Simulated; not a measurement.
# How many bands does the GW gap of TeWS (2H monolayer (Janus)) need?

Wanted: a G0W0 gap for TeWS (2H monolayer (Janus)) that is converged in bands and cutoff, or an estimate of the limit.

Program: an electronic-structure code. Level of theory: G0W0 on PBEsol, plane waves, PAW; PAW set soft_1. Results are calculated unless marked as measured.

## (1) The starting structure

The cell holds 3 atoms: 1 W, 1 S and 1 Te. Its edges and angles: a = 3.317 Å, b = 3.317 Å, c = 30.000 Å, α = 90.0°, β = 90.0°, γ = 120.0°. Vacuum lies along c.

The structure was relaxed with PBEsol. The runs that relaxed it are not among those shown. Spin-orbit coupling is left out unless a step names it. The Coulomb interaction is cut off across the vacuum.

## (2) 91 empty bands, screening to 27 eV

G0W0 replaces the xc potential by the self-energy, built once from these orbitals. Only a window of levels is corrected, while the sums run over the empty bands that the input names. This step takes PAW set soft_1 files.

input.yaml

```yaml
crystal:
  lattice:
    - [3.3167093228, 0.0, 0.0]
    - [-1.6583546614, 2.8723545305, 0.0]
    - [0.0, 0.0, 30.0]
  atoms:
    - { symbol: W, position: [0.3333333333, 0.6666666667, 0.5071411286] }
    - { symbol: S, position: [0.6666666667, 0.3333333333, 0.5563709437] }
    - { symbol: Te, position: [0.6666666667, 0.3333333333, 0.4436290563] }
  periodic: [true, true, false]
kpoints:
  mp_grid: { grid: [6, 6, 1] }
hamiltonian:
  xc: pbesol
  pseudopotentials: { kind: paw, paw: { folder: soft_1 }, xc_functional: pbe }
scf:
  occupations: { method: fixed }
gw:
  n_empty_bands: 91
  ecut_chi: 27.0
  qp_bands: [v2, c2]
  qp_kpoints: band_edges
  screening: { model: contour_deformation }
```

Started as:

```
dft run input.yaml --threads 4 --pin off --max-ram 17510MiB --backend cpu --events-out ev --progress --plain --runs-dir out
```

Numbers of over 12 decimals in the logs are rounded to 6 here.

The program printed:

```text
Engine: dft, aarch64-unknown-linux-gnu
Pseudopotentials: kind: paw
Pseudopotential: W, paw, valence charge 14, recommended cutoff 420 eV (normal), soft_1/W.paw
Pseudopotential: S, paw, valence charge 6, recommended cutoff 420 eV (normal), soft_1/S.paw
Pseudopotential: Te, paw, valence charge 16, recommended cutoff 420 eV (normal), soft_1/Te.paw
Functional definition: PBEsol
  exchange = pbesol_x
  correlation = pbesol_c
Crystal: 3 atoms, lattice volume = 285.803 Å³
Basis set: ecut = 420 eV, 5657 PW (Γ)
Bands: 22, of which v1, the nominal top of the filled ones, is band 18 counted from 1 (17 counted from 0)
Symmetry: 6 space group operations
Space group: P3m1 (ITA 156), of the structure as read, at distance tolerance 6.6e-5 Å
k-points: 7 of 36 (time reversal used)
Non-local potential: W, projectors of the file, l = 0: 3, l = 1: 2, l = 2: 2, l = 3: 1
Non-local potential: S, projectors of the file, l = 0: 2, l = 1: 2, l = 2: 1
Non-local potential: Te, projectors of the file, l = 0: 2, l = 1: 2, l = 2: 2, l = 3: 1
PAW form: soft (Blöchl's): semilocal exchange-correlation on the pseudo side does not see the compensation charge
PAW frozen core: W, regenerated for the run's functional, and the local potential with it (the file was generated under x = pbe(κ = 0.804, μ = 0.219515), c = pbe(β = 0.066725))
PAW frozen core: S, regenerated for the run's functional, and the local potential with it (the file was generated under x = pbe(κ = 0.804, μ = 0.219515), c = pbe(β = 0.066725))
PAW frozen core: Te, regenerated for the run's functional, and the local potential with it (the file was generated under x = pbe(κ = 0.804, μ = 0.219515), c = pbe(β = 0.066725))
PAW one-centre angular grid: W, 590 points (default); XC on 64 Gauss nodes
PAW one-centre angular grid: S, 110 points (default); XC on 64 Gauss nodes
PAW one-centre angular grid: Te, 590 points (default); XC on 64 Gauss nodes
Initial density: superposition of atomic densities (neutral atoms: chi_scale 0, normalization atom)
Initial wavefunctions: pseudopotential atomic-orbital guess
Functional: x = pbesol(κ = 0.804, μ = 0.123457), c = pbesol(β = 0.046)
SCF iter   1: F=—  HF=-18045.848784 eV  |F-HF|=—  |Δ(HF+E_count)|=         —  Δρ=1.70e-2  dr2=3.58e0  ethr=3.10e-3  ⟨swp⟩=7.3  Hψ=932  notcnv=0  defer=13
preconditioner: auto → Resta (q_TF=auto, 1.932 Å⁻¹)  ε∞=2.3  [insulator: Δε(μ)=1.354 eV  Ē_g=8.219 eV  n_scr=18 (ndim 8)  ℏωp=9.3 eV  f_vac=0.748  ε∞_Penn≈2.3  vacuum switching on, ρ_ref=4.9e-3 e/Å³]
SCF iter   2: F=—  HF=-18046.028285 eV  |F-HF|=—  |Δ(HF+E_count)|=   1.80e-1  Δρ=1.60e-2  dr2=8.49e0  ethr=3.10e-3  ⟨swp⟩=7.0  Hψ=532  notcnv=0  defer=11  recentre
SCF iter   3: F=—  HF=-18045.450935 eV  |F-HF|=—  |Δ(HF+E_count)|=   5.77e-1  Δρ=1.03e-2  dr2=9.56e-1  ethr=3.10e-3  ⟨swp⟩=6.3  Hψ=458  notcnv=0  defer=13
SCF iter   4: F=—  HF=-18045.302914 eV  |F-HF|=—  |Δ(HF+E_count)|=   1.48e-1  Δρ=2.65e-3  dr2=1.47e-2  ethr=2.65e-3  ⟨swp⟩=3.3  Hψ=286  notcnv=0  defer=13
SCF iter   5: F=—  HF=-18045.303413 eV  |F-HF|=—  |Δ(HF+E_count)|=   4.99e-4  Δρ=1.01e-3  dr2=5.60e-3  ethr=4.08e-5  ⟨swp⟩=4.4  Hψ=420  notcnv=0  defer=14
SCF iter   6: F=—  HF=-18045.302842 eV  |F-HF|=—  |Δ(HF+E_count)|=   5.71e-4  Δρ=3.14e-4  dr2=5.30e-4  ethr=1.55e-5  ⟨swp⟩=4.1  Hψ=280  notcnv=0  defer=14
SCF iter   7: F=—  HF=-18045.302861 eV  |F-HF|=—  |Δ(HF+E_count)|=   1.99e-5  Δρ=1.40e-4  dr2=7.18e-5  ethr=1.47e-6  ⟨swp⟩=3.9  Hψ=377  notcnv=0  defer=14
SCF iter   8: F=—  HF=-18045.302880 eV  |F-HF|=—  |Δ(HF+E_count)|=   1.82e-5  Δρ=5.51e-5  dr2=9.15e-6  ethr=1.99e-7  ⟨swp⟩=2.9  Hψ=255  notcnv=0  defer=14
SCF iter   9: F=—  HF=-18045.302887 eV  |F-HF|=—  |Δ(HF+E_count)|=   7.55e-6  Δρ=1.08e-5  dr2=4.43e-7  ethr=2.54e-8  ⟨swp⟩=3.7  Hψ=344  notcnv=0  defer=14
SCF iter  10: F=—  HF=-18045.302888 eV  |F-HF|=—  |Δ(HF+E_count)|=   5.20e-7  Δρ=3.69e-6  dr2=1.48e-7  ethr=2.78e-10  ⟨swp⟩=14.6  Hψ=1093  notcnv=0
SCF iter  11: F=-18045.302888 eV  HF=-18045.302888 eV  |F-HF|=2.52e-8  |Δ(HF+E_count)|=   1.03e-8  Δρ=1.21e-6  dr2=2.73e-8  ethr=2.78e-10  ⟨swp⟩=2.7  Hψ=319  notcnv=0
SCF 1 converged in 11 iterations: F = -18045.302888 eV  dr2 = 2.73e-8
  greatest PAW one-centre occupation: 0.999 electrons in one spin orbital (limit 2), on the W atom at site 0 (counted from 0), in its partial waves of l = 0
NSCF: frozen V_eff on 7 k-points
G₀W₀ screening: q 1/7
[... further progress lines ...]
SCF converged after 11 iterations
Free energy (F): -18045.302888 eV
Harris-Foulkes:  -18045.302888 eV  (|F-HF|=2.52e-8)
Internal energy: -18045.302888 eV  (E = F + TS)
E sigma→0 (E₀):  -18045.302888 eV
Fermi energy:    -5.085993 eV
--- Per-component energies (eV) ---
  E_band       = -1020.292682
  E_kinetic    = 702.417178
  E_local      = -75206.994446  (includes V_loc(G=0)·N_el)
  E_nonlocal   = 81.377729
  E_hartree    = 37195.632278
  E_xc         = -476.040647
  E_vxc        = -416.459152  (∫ρ·V_xc dr)
  E_paw        = -13638.078081  (= ΣΔE_a)
  E_vpaw       = -571.892514  (= ΣTr[D̂ρ^β])
  E_aug_tail   = 0.000231  (compensation charges beyond the density's cutoff)
  E_ewald      = 33295.724253
  E_core_change = 0.658618  (= ΣΔE_core)
  E_smearing   = -0.000000  (= −TS)
  E_closure    = 0.000000  (closes the sum)
  Σ components = -18045.302888   (vs F -18045.302888, Δ=0.00e0)
--- Band table (eV; the first three rows and the last of 7) ---
  k-point 0: bands = [... 14 lower, -7.8828, -5.9748, -5.9748, -5.0860, -2.2810 (-2.2810°), -2.2810 (-2.2810°), -1.3575, -1.2201]
  k-point 1: bands = [... 14 lower, -7.8289, -6.6763, -6.2382, -5.3630, -2.9864, -2.3420, -2.2919, -1.3419]
  k-point 2: bands = [... 14 lower, -8.1105, -7.2798, -6.1787, -5.9946, -3.4577, -2.8330, -1.6650, -0.8760]
  k-point 6: bands = [... 14 lower, -8.7683, -8.6075, -7.2903, -5.3802, -3.6986, -2.6184, -1.6320, -0.3554]
  ° read free of the cell's end (the report's vacuum.weakly_bound_levels)
--- G₀W₀: contour deformation, 6 samples at zero and on the imaginary axis and 2 off it, 36 q-points, 91 empty bands' worth ---
  eigenvalues of the whole cell's RPA ε∞ on this k-mesh (on a slab, of 1 + 4πα/V) = 1.1832, 4.5368, 4.5368; static W/v taken at q = 0 is 0.430532
  gw.qp_kpoints: band_edges: 7 of 7 stored k-points solved, in 1 pass; an edge of the gap read off the rows below is read off those points alone
    ik  band        ε_KS         Σx   Σc(E_QP)       V_xc       Z   E_QP_lin       E_QP  E_QP is
     0    17     -5.9748   -19.7649     1.5437   -18.7653  0.7373    -5.4375    -5.4308  root
     0    18     -5.0860   -17.6605     1.2848   -16.7118  0.7365    -4.7524    -4.7500  root
     0    19     -2.2810   -13.7313    -3.3681   -18.2395  0.7321    -1.0754    -1.1408  root
     0    20     -2.2810   -13.7313    -3.3681   -18.2395  0.7321    -1.0754    -1.1408  root
     1    17     -6.2382   -19.3603     1.6666   -18.1933  0.7344    -5.7451    -5.7387  root
     1    18     -5.3630   -18.3306     1.5507   -17.1480  0.7335    -4.9981    -4.9949  root
     1    19     -2.9864   -12.5077    -3.0679   -16.6222  0.7479    -1.8911    -1.9399  root
     1    20     -2.3420   -13.2235    -3.5285   -17.8573  0.7386    -1.1788    -1.2368  root
     2    17     -6.1787   -18.1397     1.8891   -16.5673  0.7223    -5.8653    -5.8620  root
     2    18     -5.9946   -18.4632     1.7596   -17.1067  0.7444    -5.5954    -5.5914  root
     2    19     -3.4577   -13.0951    -3.1829   -17.3162  0.7433    -2.3706    -2.4196  root
     2    20     -2.8330   -14.8812    -3.3394   -19.3866  0.7311    -1.5965    -1.6670  root
     3    17     -6.0507   -17.6575     1.8641   -16.0496  0.7309    -5.7964    -5.7945  root
     3    18     -5.7516   -17.6389     1.8096   -16.1562  0.7527    -5.4272    -5.4247  root
     3    19     -2.9384   -12.4754    -3.4948   -16.9687  0.7363    -1.8927    -1.9399  root
     3    20     -2.7880   -16.3063    -3.7347   -21.2830  0.7212    -1.4545    -1.5460  root
     4    17     -6.7951   -17.7458     2.0723   -15.9044  0.7363    -6.5657    -6.5642  root
     4    18     -5.5725   -18.6981     1.6592   -17.4467  0.7353    -5.1686    -5.1647  root
     4    19     -3.7184   -13.1583    -2.8790   -17.0755  0.7483    -2.6378    -2.6802  root
     4    20     -2.8221   -14.0133    -3.4785   -18.6263  0.7334    -1.6218    -1.6876  root
     5    17     -7.1117   -18.1943     2.5763   -15.7548  0.7246    -6.9759    -6.9750  root
     5    18     -5.6048   -17.9656     1.3720   -17.0122  0.7377    -5.1902    -5.1862  root
     5    19     -3.3517   -13.7458    -3.1332   -17.9343  0.7391    -2.2473    -2.2965  root
     5    20     -2.5839   -15.6606    -3.8364   -20.7089  0.7176    -1.2875    -1.3720  root
     6    17     -7.2903   -18.8660     2.7106   -16.3259  0.7137    -7.1207    -7.1198  root
     6    18     -5.3802   -17.8173     0.9571   -17.3424  0.7397    -4.9026    -4.8979  root
     6    19     -3.6986   -15.2264    -3.1085   -19.5152  0.7358    -2.4522    -2.5183  root
     6    20     -2.6184   -13.0126    -3.3903   -17.4595  0.7387    -1.5111    -1.5618  root
```

Run time: 19 s. Hardware: 4 threads of Arm Neoverse V2, shared host; peak memory 0.93 GiB.

Numbers from this step:

* bands summed: 109
* plane waves in the screening matrix: 115
* q-points in the mesh: 36
* G0W0 gap on the mesh: 2.070 eV
* k of the valence top: 0, 0, 0
* k of the conduction bottom: 0.1667, 0.1667, 0
* starting gap on the mesh: 1.368 eV
* Z at the valence top: 0.7365
* Z at the conduction bottom: 0.7483
* least direct G0W0 gap on the computed points: 2.380 eV

The gap on the mesh goes from 1.37 eV to 2.07 eV, a correction of +0.70 eV. Between the two edge states, bare exchange in place of the xc potential would open the gap by 4.87 eV, and correlation takes back 4.16 eV.

## (3) 257 empty bands, screening to 54 eV

Bands and screening cutoff are moved together, since each hides the error of the other.

Changes to input.yaml since step 2:

```diff
@@ -18,4 +18,4 @@
 gw:
-  n_empty_bands: 91
-  ecut_chi: 27.0
+  n_empty_bands: 257
+  ecut_chi: 54.0
   qp_bands: [v2, c2]
```

The program printed:

```text
[...]
Crystal: 3 atoms, lattice volume = 285.803 Å³
Basis set: ecut = 420 eV, 5657 PW (Γ)
Bands: 22, of which v1, the nominal top of the filled ones, is band 18 counted from 1 (17 counted from 0)
Symmetry: 6 space group operations
[...]
k-points: 7 of 36 (time reversal used)
[...]
SCF iter   1: F=—  HF=-18045.848784 eV  |F-HF|=—  |Δ(HF+E_count)|=         —  Δρ=1.70e-2  dr2=3.58e0  ethr=3.10e-3  ⟨swp⟩=7.3  Hψ=932  notcnv=0  defer=13
[...]
SCF iter  11: F=-18045.302888 eV  HF=-18045.302888 eV  |F-HF|=2.52e-8  |Δ(HF+E_count)|=   1.03e-8  Δρ=1.21e-6  dr2=2.73e-8  ethr=2.78e-10  ⟨swp⟩=2.7  Hψ=319  notcnv=0
SCF 1 converged in 11 iterations: F = -18045.302888 eV  dr2 = 2.73e-8
[...]
NSCF: frozen V_eff on 7 k-points
G₀W₀ screening: q 1/7
[... further progress lines ...]
SCF converged after 11 iterations
Free energy (F): -18045.302888 eV
[...]
Internal energy: -18045.302888 eV  (E = F + TS)
E sigma→0 (E₀):  -18045.302888 eV
Fermi energy:    -5.085993 eV
[...]
--- Band table (eV; the first three rows and the last of 7) ---
  k-point 0: bands = [... 14 lower, -7.8828, -5.9748, -5.9748, -5.0860, -2.2810 (-2.2810°), -2.2810 (-2.2810°), -1.3575, -1.2201]
  k-point 1: bands = [... 14 lower, -7.8289, -6.6763, -6.2382, -5.3630, -2.9864, -2.3420, -2.2919, -1.3419]
  k-point 2: bands = [... 14 lower, -8.1105, -7.2798, -6.1787, -5.9946, -3.4577, -2.8330, -1.6650, -0.8760]
  k-point 6: bands = [... 14 lower, -8.7683, -8.6075, -7.2903, -5.3802, -3.6986, -2.6184, -1.6320, -0.3554]
  ° read free of the cell's end (the report's vacuum.weakly_bound_levels)
[...]
0    17     -5.9748   -19.7649     1.1454   -18.7653  0.7286    -5.8296    -5.8291  root
     0    18     -5.0860   -17.6605     0.9439   -16.7118  0.7280    -5.0909    -5.0909  root
     0    19     -2.2810   -13.7313    -3.7368   -18.2395  0.7205    -1.4858    -1.5095  root
     0    20     -2.2810   -13.7313    -3.7368   -18.2395  0.7205    -1.4858    -1.5095  root
     1    17     -6.2382   -19.3603     1.2749   -18.1933  0.7259    -6.1307    -6.1304  root
     1    18     -5.3630   -18.3306     1.2011   -17.1480  0.7242    -5.3445    -5.3445  root
     1    19     -2.9864   -12.5077    -3.4131   -16.6222  0.7403    -2.2665    -2.2850  root
     1    20     -2.3420   -13.2235    -3.8786   -17.8573  0.7284    -1.5648    -1.5869  root
[...]
6    17     -7.2903   -18.8660     2.4027   -16.3259  0.7110    -7.4276    -7.4277  root
     6    18     -5.3802   -17.8173     0.5667   -17.3424  0.7312    -5.2886    -5.2883  root
     6    19     -3.6986   -15.2264    -3.4983   -19.5152  0.7261    -2.8877    -2.9081  root
     6    20     -2.6184   -13.0126    -3.7301   -17.4595  0.7310    -1.8811    -1.9015  root
```

The job ended after 70 s (4 threads; peak memory 2.1 GiB; 4.5 min of CPU time).

This step gave:

```
bands summed                                 : 275
plane waves in the screening matrix          : 209
q-points in the mesh                         : 36
G0W0 gap on the mesh                         : 2.069 eV
k of the valence top                         : 0, 0, 0
k of the conduction bottom                   : 0.1667, 0.1667, 0
starting gap on the mesh                     : 1.368 eV
Z at the valence top                         : 0.7280
Z at the conduction bottom                   : 0.7404
least direct G0W0 gap on the computed points : 2.380 eV
```

Against the run with 6×6×1 mesh, 91 empty bands, screening to 27 eV, PAW set soft_1 files, the gap moves by −0.001 eV.

## (4) 554 empty bands, screening to 90 eV

Changes to input.yaml since step 3:

```diff
@@ -17,5 +17,6 @@
   occupations: { method: fixed }
+  convergence: { dr2_threshold: 1.0e-10 }
 gw:
-  n_empty_bands: 257
-  ecut_chi: 54.0
+  n_empty_bands: 554
+  ecut_chi: 90.0
   qp_bands: [v2, c2]
```

The program printed:

```text
[...]
Crystal: 3 atoms, lattice volume = 285.803 Å³
Basis set: ecut = 420 eV, 5657 PW (Γ)
Bands: 22, of which v1, the nominal top of the filled ones, is band 18 counted from 1 (17 counted from 0)
Symmetry: 6 space group operations
[...]
k-points: 7 of 36 (time reversal used)
[...]
1    20     -2.3419   -13.2235    -4.1003   -17.8573  0.7237    -1.7976    -1.8085  root
[...]
6    17     -7.2902   -18.8660     2.1520   -16.3259  0.7064    -7.6794    -7.6782  root
     6    18     -5.3801   -17.8174     0.3418   -17.3425  0.7273    -5.5136    -5.5132  root
     6    19     -3.6985   -15.2265    -3.7347   -19.5152  0.7206    -3.1355    -3.1446  root
     6    20     -2.6183   -13.0126    -3.9297   -17.4595  0.7270    -2.0911    -2.1011  root
[key lines of the parts left out:]
SCF converged after 14 iterations
Free energy (F): -18045.302888 eV
Fermi energy:    -5.085951 eV
```

It took 5.7 min on 4 threads; peak memory 5.6 GiB; 22 min of CPU time.

This step gave:

```
bands summed                                 : 572
plane waves in the screening matrix          : 593
G0W0 gap on the mesh                         : 2.074 eV
k of the valence top                         : 0, 0, 0
k of the conduction bottom                   : 0.1667, 0.1667, 0
starting gap on the mesh                     : 1.368 eV
least direct G0W0 gap on the computed points : 2.369 eV
```

Against the run with 6×6×1 mesh, 257 empty bands, screening to 54 eV, PAW set soft_1 files, the gap moves by +0.005 eV.

## (5) 1017 empty bands, screening to 135 eV

Changes to input.yaml since step 4:

```diff
@@ -17,6 +17,5 @@
   occupations: { method: fixed }
-  convergence: { dr2_threshold: 1.0e-10 }
 gw:
-  n_empty_bands: 554
-  ecut_chi: 90.0
+  n_empty_bands: 1017
+  ecut_chi: 135.0
   qp_bands: [v2, c2]
```

The program printed:

```text
[...]
Crystal: 3 atoms, lattice volume = 285.803 Å³
Basis set: ecut = 420 eV, 5657 PW (Γ)
Bands: 22, of which v1, the nominal top of the filled ones, is band 18 counted from 1 (17 counted from 0)
Symmetry: 6 space group operations
[...]
k-points: 7 of 36 (time reversal used)
[...]
1    20     -2.3420   -13.2235    -4.2449   -17.8573  0.7222    -1.9475    -1.9531  root
[...]
6    17     -7.2903   -18.8660     1.9982   -16.3259  0.7043    -7.8365    -7.8321  root
     6    18     -5.3802   -17.8173     0.2055   -17.3424  0.7257    -5.6513    -5.6496  root
     6    19     -3.6986   -15.2264    -3.8763   -19.5152  0.7176    -3.2814    -3.2862  root
     6    20     -2.6184   -13.0126    -4.0576   -17.4595  0.7256    -2.2238    -2.2291  root
[key lines of the parts left out:]
SCF converged after 11 iterations
Free energy (F): -18045.302888 eV
Fermi energy:    -5.085993 eV
```

The job ended after 25 min (4 threads; peak memory 12 GiB).

Numbers from this step:

* bands summed: 1035
* plane waves in the screening matrix: 1023
* G0W0 gap on the mesh: 2.086 eV
* k of the valence top: 0, 0, 0
* k of the conduction bottom: 0.1667, 0.1667, 0
* starting gap on the mesh: 1.368 eV
* least direct G0W0 gap on the computed points: 2.363 eV

Against the run with 6×6×1 mesh, 554 empty bands, screening to 90 eV, PAW set soft_1 files, the gap moves by +0.012 eV.

(Part 1 of 2 ends here.)

[Paths, hosts, dates, memory and timing lines, banners, echoed tables and standing remarks are left out of the program output.]

[Logs are printed without paths, hosts, clocks, repeated set-up lines and the standing remarks that a program may print on its own settings, such as how far it seeks lower states.]

[Runs of the session that timed out or met a known fault of the program may be left out.]

[Cells called generated may have been cut or substituted from an entry of the Crystallography Open Database or the Materials Project.]

[Hosts, paths, dates, database ids (printed as entryN), source tags and the programs' standing remarks are cut or masked in the printed files.]
